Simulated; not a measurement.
## Li6PN (built on the sites of a database entry of Li3P): phonons and vibrational spectra

How does Li6PN (built on the sites of a database entry of Li3P) vibrate, and is this structure a minimum?

Calculated with an electronic-structure code; DFT PBE+D4, scalar-relativistic, plane waves, PAW.

Report form: the programs' logs are mostly left out.

The structure was built from a prototype and need not be the compound's stable phase.

## (1) The structure

The structure is hexagonal, space group P-6m2 (No. 187). The conventional cell has a = 4.197 Å, b = 4.197 Å, c = 7.460 Å, α = 90.00°, β = 90.00°, γ = 120.00°. Nearest to Li lie 3 N at 2.42 Å. Li has 3 P at 2.42 Å nearest. Nearest to Li lie 1 N at 2.48 Å and 7 Li at 2.49 to 2.72 Å and 3 P at 2.72 Å. Nearest to Li lie 1 P at 2.48 Å and 7 Li at 2.49 to 2.72 Å and 3 N at 2.72 Å. Nearest to N lie 5 Li at 2.42 to 2.48 Å. Nearest to P lie 11 Li at 2.42 to 2.72 Å. Farther neighbours and most contacts between anions are not listed.

Structure file:

```cif
data_structure
_symmetry_space_group_name_H-M 'P-6m2'
_symmetry_Int_Tables_number 187
_cell_length_a 4.1970
_cell_length_b 4.1970
_cell_length_c 7.4599
_cell_angle_alpha 90.000
_cell_angle_beta 90.000
_cell_angle_gamma 120.000
_cell_volume 113.80
loop_
_atom_site_label
_atom_site_type_symbol
_atom_site_symmetry_multiplicity
_atom_site_Wyckoff_symbol
_atom_site_fract_x
_atom_site_fract_y
_atom_site_fract_z
_atom_site_occupancy
Li1 Li 1 e 0.66667 0.33333 0.00000 1
Li2 Li 1 f 0.66667 0.33333 0.50000 1
Li3 Li 2 g 0.00000 0.00000 0.33300 1
Li4 Li 2 h 0.33333 0.66667 0.83300 1
N1 N 1 a 0.00000 0.00000 0.00000 1
P1 P 1 d 0.33333 0.66667 0.50000 1
```

## (2) Coarse relaxation

The start is far from rest, so a relaxation with loose tolerances brings it close first.

input.yaml reads:

```yaml
crystal:
  lattice:
    - [4.19698, 0.0, 0.0]
    - [-2.09849, 3.63469, 0.0]
    - [0.0, 0.0, 7.45987]
  atoms:
    - { symbol: Li, position: [0.0, 0.0, 0.25] }
    - { symbol: Li, position: [0.0, 0.0, 0.75] }
    - { symbol: Li, position: [0.3333333333, 0.6666666667, 0.583] }
    - { symbol: Li, position: [0.6666666667, 0.3333333333, 0.083] }
    - { symbol: Li, position: [0.3333333333, 0.6666666667, 0.917] }
    - { symbol: Li, position: [0.6666666667, 0.3333333333, 0.417] }
    - { symbol: "N", position: [0.3333333333, 0.6666666667, 0.25] }
    - { symbol: P, position: [0.6666666667, 0.3333333333, 0.75] }
kpoints:
  mp_grid: { grid: [6, 6, 4] }
hamiltonian:
  xc: pbe
  dispersion: d4
scf:
  occupations: { method: gaussian, width: 0.1 }
output:
  forces: true
  stress: true
  eigenvalues: true
relax:
  adjacent_minimum: "off"
  f_tol: 0.05
  max_steps: 80
  cell: { stress_tol: 0.5 }
```

The run is started by

```sh
$ dft run input.yaml --threads 8 --pin off --max-ram 14336MiB --backend cpu --events-out ev --progress --plain --runs-dir out
```

Wall time 4.3 s (8 threads of Arm Neoverse V2, shared host); peak memory 0.47 GiB.

Relaxation path:

```tsv
step	energy less that of the first step (eV)	largest force component (eV/Å)	pressure (GPa)	volume (Å³)
1	0.0000	0.6842	-6.61	113.80
2	-0.6663	0.1072	-2.97	98.39
3	-0.7227	0.0741	1.90	88.83
4	-0.7426	0.0216	-0.16	92.34
5	-0.7433	0.0195	-0.03	92.07
6*	-0.7383	0.0196	-0.11	92.07
```

Relaxation steps marked * repeat the geometry before them on a plane-wave basis chosen anew for their cell, so energy and pressure can jump there.

Forces are held to the 12 operations that the run works with; a distortion that breaks them can't arise in this run.

```tsv
conventional cell, symmetrised	before	after	change
a (Å)	4.197	3.929	-6.4 %
b (Å)	4.197	3.929	-6.4 %
c (Å)	7.460	6.888	-7.7 %
volume (Å³/atom)	14.22	11.51	-19.1 %
```

The atoms that moved most (Å, as changes of fractional coordinates times the final cell):

```tsv
atom	dx	dy	dz	length
Li5	0.000	0.000	0.196	0.196
Li3	0.000	0.000	-0.196	0.196
Li4	0.000	0.000	0.077	0.077
Li6	0.000	0.000	-0.077	0.077
```

Final coordinates:

```
Li N P
1.0
     3.92873    0.00000    0.00000
    -1.96436    3.40238    0.00000
     0.00000    0.00000    6.88796
Li N P
6 1 1
Direct
  0.00000 0.00000 0.25000
  0.00000 0.00000 0.75000
  0.33333 0.66667 0.55449
  0.66667 0.33333 0.09414
  0.33333 0.66667 0.94551
  0.66667 0.33333 0.40586
  0.33333 0.66667 0.25000
  0.66667 0.33333 0.75000
```

This step gave:

```
pressure           : -0.1147 GPa
volume per atom    : 11.51 Å³
gap on the k-mesh  : 0.4964 eV
direct gap on mesh : 1.689 eV
```

In this step the volume went from 14.22 to 11.51 Å³/atom.

## (3) Bringing the structure to rest

Harmonic phonons are second derivatives at a point where the forces vanish, and they are wanted at zero stress, so atoms and cell are relaxed first.

input.yaml reads:

```yaml
crystal:
  lattice:
    - [3.9287257899, 0.0, 0.0]
    - [-1.964362895, 3.4023763386, 0.0]
    - [0.0, 0.0, 6.887958836]
  atoms:
    - { symbol: Li, position: [0.0, 0.0, 0.25] }
    - { symbol: Li, position: [0.0, 0.0, 0.75] }
    - { symbol: Li, position: [0.3333333333, 0.6666666667, 0.5544898201] }
    - { symbol: Li, position: [0.6666666667, 0.3333333333, 0.0941389684] }
    - { symbol: Li, position: [0.3333333333, 0.6666666667, 0.9455101799] }
    - { symbol: Li, position: [0.6666666667, 0.3333333333, 0.4058610316] }
    - { symbol: "N", position: [0.3333333333, 0.6666666667, 0.25] }
    - { symbol: P, position: [0.6666666667, 0.3333333333, 0.75] }
kpoints:
  mp_grid: { grid: [9, 9, 6] }
hamiltonian:
  xc: pbe
  dispersion: d4
scf:
  occupations: { method: gaussian, width: 0.02 }
output:
  forces: true
  stress: true
  eigenvalues: true
relax:
  adjacent_minimum: "off"
  f_tol: 0.005
  max_steps: 80
  cell: { stress_tol: 0.05 }
```

It took 6.3 s on 8 threads; peak memory 0.48 GiB; 46 s of CPU time.

Little changed from the start: no atom moved by 0.005 Å and no cell edge by 0.1 %.

This step gave:

```
pressure           : -0.002736 GPa
gap on the k-mesh  : 0.4903 eV
volume per atom    : 11.48 Å³
direct gap on mesh : 1.697 eV
```

In this step the volume went from 11.51 to 11.48 Å³/atom.

## (4) Relaxing to small forces for the phonons

Phonons need a cell at rest on their own settings, so the relaxation is repeated with tight tolerances on forces and stress, using the mesh and the filling of the phonon run that follows.

input.yaml reads:

```yaml
crystal:
  lattice:
    - [3.9249216751, 0.0, 0.0]
    - [-1.9624608376, 3.3990818785, 0.0]
    - [0.0, 0.0, 6.8868711473]
  atoms:
    - { symbol: Li, position: [0.0, 0.0, 0.25] }
    - { symbol: Li, position: [0.0, 0.0, 0.75] }
    - { symbol: Li, position: [0.3333333333, 0.6666666667, 0.5544596452] }
    - { symbol: Li, position: [0.6666666667, 0.3333333333, 0.093872] }
    - { symbol: Li, position: [0.3333333333, 0.6666666667, 0.9455403548] }
    - { symbol: Li, position: [0.6666666667, 0.3333333333, 0.406128] }
    - { symbol: "N", position: [0.3333333333, 0.6666666667, 0.25] }
    - { symbol: P, position: [0.6666666667, 0.3333333333, 0.75] }
kpoints:
  mp_grid: { grid: [9, 9, 6] }
hamiltonian:
  xc: pbe
  dispersion: d4
scf:
  occupations: { method: fixed }
output:
  forces: true
  stress: true
  eigenvalues: true
  write_density: true
  write_potential: true
  elf: true
  volumetric_format: npy
relax:
  adjacent_minimum: "off"
  f_tol: 0.001
  max_steps: 60
  cell: { stress_tol: 0.01 }
```

Wall time 3.9 s (8 threads); peak memory 0.48 GiB.

Little changed from the start: no atom moved by 0.005 Å and no cell edge by 0.1 %.

Numbers from this step:

```yaml
pressure: -0.002576 GPa
gap_on_the_k_mesh: 0.4897 eV
```

Valence density in the ac plane at fractional y = 0.333, with atoms of Li and P within 0.2 Å of it. It is the smooth field of the valence electrons, not physical close to the nuclei.

Ten steps, logarithmic in the rise over the least value, from '_' (0.0 e/Å³) to '@' (7.5 e/Å³), each cell a mean:
```
____________....::::::......
__________..::::------::::..
..______..::::--========--::
::..__....::--============--
::......::--======----====--
::......::--====--..::====--
::......::--======::--====--
::..__....::--============--
....____..::--==========--::
..________..::----------::..
__________....::::::::::....
______________..::--::..____
______________::++##**--____
______________==%%@@@@++____
__........____--##@@%%++____
....::......__..==**++::__..
..::::::::....__......____..
::::::::::....__________....
..::::::::....____________..
..::::::....__..--++==..__..
..........____--##@@%%++____
______________==%%@@@@**____
______________::**%%##==____
______________..--==--..____
```
Columns run along a (3.9 Å), rows up along c (6.9 Å). Atoms in or near the plane, at fractional coordinates: Li at (0.67, 0.09), Li at (0.67, 0.41), P at (0.67, 0.75).

Electrostatic potential energy in the ac plane at fractional y = 0.333, with atoms of Li and P within 0.2 Å of it. With pseudopotentials it is smooth inside the atoms' cores, unlike the true potential.

Ten even steps from '0' (-47 eV) to '9' (7 eV), each cell a mean:
```
99999999999999
99999999999999
99999998877899
99999997423689
99999983000279
99999972000058
99999983000168
99999986211489
99999998766899
99999999989999
99999999999999
99999999878899
99999998655799
99999996423589
99999997423689
99999998655799
99999999878899
99999999988999
99999999888999
99999998766899
99999997534689
99999996423589
99999997544689
99999998767899
```
Columns run along a (3.9 Å; values clipped at the 3rd and 97th percentile), rows up along c (6.9 Å). Atoms in or near the plane, at fractional coordinates: Li at (0.67, 0.09), Li at (0.67, 0.41), P at (0.67, 0.75).

ELF in the ac plane at fractional y = 0.333, with atoms of Li and P within 0.2 Å of it. It is the smooth field of the valence electrons, not physical close to the nuclei.

Values, 24 rows by 14 columns, each cell a mean:
```
0.24 0.12 0.07 0.09 0.19 0.36 0.47 0.45 0.37 0.33 0.35 0.42 0.48 0.42
0.40 0.18 0.09 0.13 0.31 0.56 0.70 0.75 0.76 0.75 0.75 0.76 0.73 0.64
0.56 0.30 0.15 0.21 0.47 0.72 0.80 0.83 0.82 0.81 0.82 0.83 0.82 0.77
0.64 0.36 0.18 0.26 0.55 0.78 0.84 0.82 0.73 0.61 0.67 0.80 0.84 0.81
0.68 0.39 0.19 0.28 0.59 0.81 0.84 0.72 0.33 0.10 0.20 0.59 0.83 0.83
0.68 0.39 0.18 0.27 0.60 0.81 0.84 0.61 0.13 0.01 0.04 0.42 0.82 0.84
0.68 0.39 0.18 0.28 0.59 0.81 0.84 0.67 0.23 0.04 0.11 0.52 0.83 0.84
0.66 0.38 0.19 0.27 0.57 0.79 0.84 0.80 0.63 0.44 0.53 0.75 0.84 0.82
0.60 0.32 0.16 0.23 0.50 0.74 0.82 0.83 0.82 0.79 0.80 0.83 0.83 0.79
0.45 0.22 0.11 0.16 0.36 0.62 0.74 0.79 0.80 0.80 0.80 0.80 0.77 0.69
0.29 0.14 0.08 0.10 0.22 0.43 0.56 0.59 0.54 0.50 0.52 0.58 0.59 0.50
0.16 0.11 0.08 0.09 0.14 0.20 0.21 0.12 0.08 0.09 0.08 0.10 0.19 0.22
0.15 0.15 0.15 0.15 0.15 0.12 0.06 0.06 0.30 0.56 0.43 0.11 0.04 0.10
0.24 0.30 0.33 0.32 0.27 0.15 0.04 0.20 0.80 0.98 0.93 0.42 0.02 0.09
0.37 0.45 0.48 0.47 0.40 0.24 0.07 0.18 0.78 0.98 0.92 0.38 0.03 0.15
0.49 0.54 0.57 0.56 0.51 0.38 0.16 0.05 0.28 0.57 0.42 0.10 0.08 0.28
0.53 0.58 0.59 0.59 0.56 0.47 0.30 0.08 0.04 0.05 0.04 0.05 0.20 0.40
0.55 0.58 0.59 0.59 0.57 0.50 0.37 0.18 0.07 0.03 0.05 0.12 0.30 0.44
0.54 0.58 0.59 0.59 0.57 0.48 0.33 0.12 0.04 0.03 0.03 0.08 0.24 0.42
0.51 0.56 0.58 0.57 0.53 0.41 0.20 0.05 0.14 0.34 0.24 0.06 0.11 0.33
0.41 0.49 0.51 0.50 0.44 0.29 0.09 0.14 0.66 0.94 0.83 0.29 0.04 0.18
0.28 0.36 0.39 0.37 0.31 0.17 0.05 0.22 0.83 0.98 0.94 0.45 0.02 0.10
0.16 0.19 0.20 0.19 0.17 0.12 0.05 0.09 0.48 0.77 0.65 0.20 0.03 0.09
0.15 0.12 0.10 0.11 0.13 0.16 0.13 0.06 0.08 0.15 0.11 0.06 0.10 0.16
```
Columns run along a (3.9 Å), rows up along c (6.9 Å). Atoms in or near the plane, at fractional coordinates: Li at (0.67, 0.09), Li at (0.67, 0.41), P at (0.67, 0.75).

The largest force component left is 0.63 meV/Å and the pressure is -0.003 GPa, within the tolerances set. The cell now holds 11.48 Å³/atom.

## (5) Linear response at the zone centre

The zone centre comes first: it holds the modes that light can see, as far as symmetry allows. The response to a homogeneous field gives the Born charges and the dielectric tensor, and its change with displacement the Raman tensors.

input.yaml reads:

```yaml
crystal:
  lattice:
    - [3.9248321692, 0.0, 0.0]
    - [-1.9624160846, 3.3990043641, 0.0]
    - [0.0, 0.0, 6.8870849042]
  atoms:
    - { symbol: Li, position: [0.0, 0.0, 0.25] }
    - { symbol: Li, position: [0.0, 0.0, 0.75] }
    - { symbol: Li, position: [0.3333333333, 0.6666666667, 0.554438051] }
    - { symbol: Li, position: [0.6666666667, 0.3333333333, 0.0938906504] }
    - { symbol: Li, position: [0.3333333333, 0.6666666667, 0.945561949] }
    - { symbol: Li, position: [0.6666666667, 0.3333333333, 0.4061093496] }
    - { symbol: "N", position: [0.3333333333, 0.6666666667, 0.25] }
    - { symbol: P, position: [0.6666666667, 0.3333333333, 0.75] }
kpoints:
  mp_grid: { grid: [9, 9, 6] }
hamiltonian:
  xc: pbe
  dispersion: d4
scf:
  occupations: { method: fixed }
output:
  eigenvalues: true
phonons:
  method: dfpt
  dielectric: true
  rigid_motions: translations
  raman: true
```

The job ended after 2.2 min (8 threads; peak memory 2.3 GiB).

This step gave:

```
sum-rule residual before enforcement                    : 1.49e-4 eV/Å²
miss of the charge sum rule                             : 0.001809 e
estimated error of the dielectric tensor                : 0.02149
estimated error of the Born charges                     : 0.01214 e
point group                                             : -6m2
highest optical mode at the zone centre (no LO-TO term) : 611.3 cm⁻¹
lowest optical zone-centre mode                         : 66.53 cm⁻¹
mean high-frequency dielectric constant                 : 6.732
largest Born charge (third of the trace)                : -2.675 e
mean static dielectric constant                         : 70.63
top of the zone-centre spectrum with the field          : 612.4 cm⁻¹
```

Without the LO-TO term. Patterns of degenerate modes are one choice out of their space. Modes at Γ, with each element's share of the kinetic energy:

```tsv
mode	frequency (cm⁻¹)	symmetry	Li %	N %	P %
1	0.0	acoustic	48	16	36
2	0.0	acoustic	48	16	36
3	0.0	acoustic	48	16	36
4	66.5	E'	26	73	1
5	66.5	E'	26	73	1
6	168.5	E''	100	0	0
7	168.5	E''	100	0	0
8	181.5	E'	50	8	42
9	181.5	E'	50	8	42
10	234.6	A2''	79	0	21
11	253.8	A2''	68	17	14
12	363.3	A2''	97	0	3
13	389.6	E'	94	0	6
14	389.6	E'	94	0	6
15	401.1	A2''	41	59	0
16	404.6	E''	100	0	0
17	404.6	E''	100	0	0
18	431.4	A2''	67	8	25
19	441.5	A1'	100	0	0
20	441.9	E'	94	3	2
21	441.9	E'	94	3	2
22	600.7	E'	87	0	12
23	600.7	E'	87	0	12
24	611.3	A1'	100	0	0
```

Displacements in mode 5 (66.5 cm⁻¹), the largest set to 1:
```
Li1 -0.17 -0.37  0.00
Li2 -0.05 -0.10  0.00
Li3 -0.02 -0.04  0.00
Li4 -0.25 -0.54  0.00
Li5 -0.02 -0.04  0.00
Li6 -0.25 -0.54  0.00
N7   0.47  1.00  0.00
P8  -0.04 -0.09  0.00
```

Displacements in mode 11 (253.8 cm⁻¹), the largest set to 1:
```
Li1  0.00  0.00  1.00
Li2  0.00  0.00 -0.77
Li3  0.00  0.00  0.13
Li4  0.00  0.00 -0.09
Li5  0.00  0.00  0.13
Li6  0.00  0.00 -0.09
N7   0.00  0.00  0.46
P8   0.00  0.00 -0.28
```

Optical modes at the zone centre, without and with the macroscopic field of the longitudinal modes; each column is sorted by frequency, so a row need not hold one and the same mode. Modes with and without the field, by row:

```tsv
rank among optical modes	no field (cm⁻¹)	q along (1, 0, 0) (cm⁻¹)	q along (0, 0, 1) (cm⁻¹)
1	66.5	66.5	66.5
2	66.5	158.7	66.5
3	168.5	168.5	168.5
4	168.5	168.5	168.5
5	181.5	181.5	181.5
6	181.5	234.6	181.5
7	234.6	253.8	248.3
8	253.8	269.8	253.8
9	363.3	363.3	365
10	389.6	389.6	389.6
11	389.6	396.3	389.6
12	401.1	401.1	404.6
13	404.6	404.6	404.6
14	404.6	404.6	429.6
15	431.4	431.4	441.5
16	441.5	441.5	441.9
17	441.9	441.9	441.9
18	441.9	466.4	513.9
19	600.7	600.7	600.7
20	600.7	611.3	600.7
21	611.3	612.4	611.3
```

Born charge (rows field, columns displacement) (e), principal values of the symmetric part by kind of site:

```tsv
atom	atoms with these values	low	middle	high	mean
Li1	1	0.88	1.04	1.04	0.99
Li2	1	0.43	0.82	0.82	0.69
Li3	2	0.78	0.78	0.99	0.85
Li4	2	0.76	0.76	0.95	0.83
N7	1	-2.79	-2.62	-2.62	-2.68
P8	1	-2.40	-2.33	-2.33	-2.36
```

In full for Li1:

```
1.04 0.00 0.00
0.00 1.04 0.00
0.00 0.00 0.88
```

High-frequency dielectric tensor:

```
6.61 0.00 0.00
0.00 6.61 0.00
0.00 0.00 6.97
```

Static dielectric tensor (ions relaxed, fixed cell):

```
99.53  0.00  0.00
 0.00 99.53  0.00
 0.00  0.00 12.83
```

Transverse modes. Lines of the infrared spectrum (strongest = 100):

```tsv
position (cm⁻¹)	lines merged	relative intensity
66	1	100
168	1	0.0
182	1	22
235	1	12
254	1	0.0
363	1	4.5
390	1	8.1
401	1	76
405	1	0.0
431	1	3.9
442	2	24
601	1	17
611	1	0.0
```

Activity x (w_L - w)^4 (n + 1)/w, 532 nm, 300 K; the tensors are static ones, while 532 nm light lies above the computed direct gap, where resonance would change the heights; modes without the macroscopic field alone. Lines of the Raman spectrum (strongest = 100):

```tsv
position (cm⁻¹)	lines merged	relative intensity
66	1	1.2
168	1	74
182	1	2.1
235	1	0.0
254	1	0.0
363	1	0.0
390	1	2.3
401	1	0.0
405	1	100
431	1	0.0
442	2	42
601	1	9.1
611	1	55
```

Static second-order susceptibility (pm/V), twice the coefficient d of second-harmonic generation. Second order susceptibility, by row:

```tsv
field along	xx	yy	zz	yz	xz	xy
x	0	0	0	0	0	27.02
y	27.02	-27.02	0	0	0	0
z	0	0	0	0	0	0
```

Before it was imposed, the acoustic sum rule was missed by 1.5e-4 eV/Å² and the charge sum rule by 0.0018 e. Small misses are needed for a sound result but don't prove that mesh and cutoff are converged. The lowest optical mode is real, 66.5 cm⁻¹.

(Part 1 of 2 ends here.)

[Logs are printed without paths, hosts, clocks, repeated set-up lines and the standing remarks that a program may print on its own settings, such as how far it seeks lower states.]

[Hosts, paths, dates, database ids (printed as entryN), source tags and the programs' standing remarks are cut or masked in the printed files.]
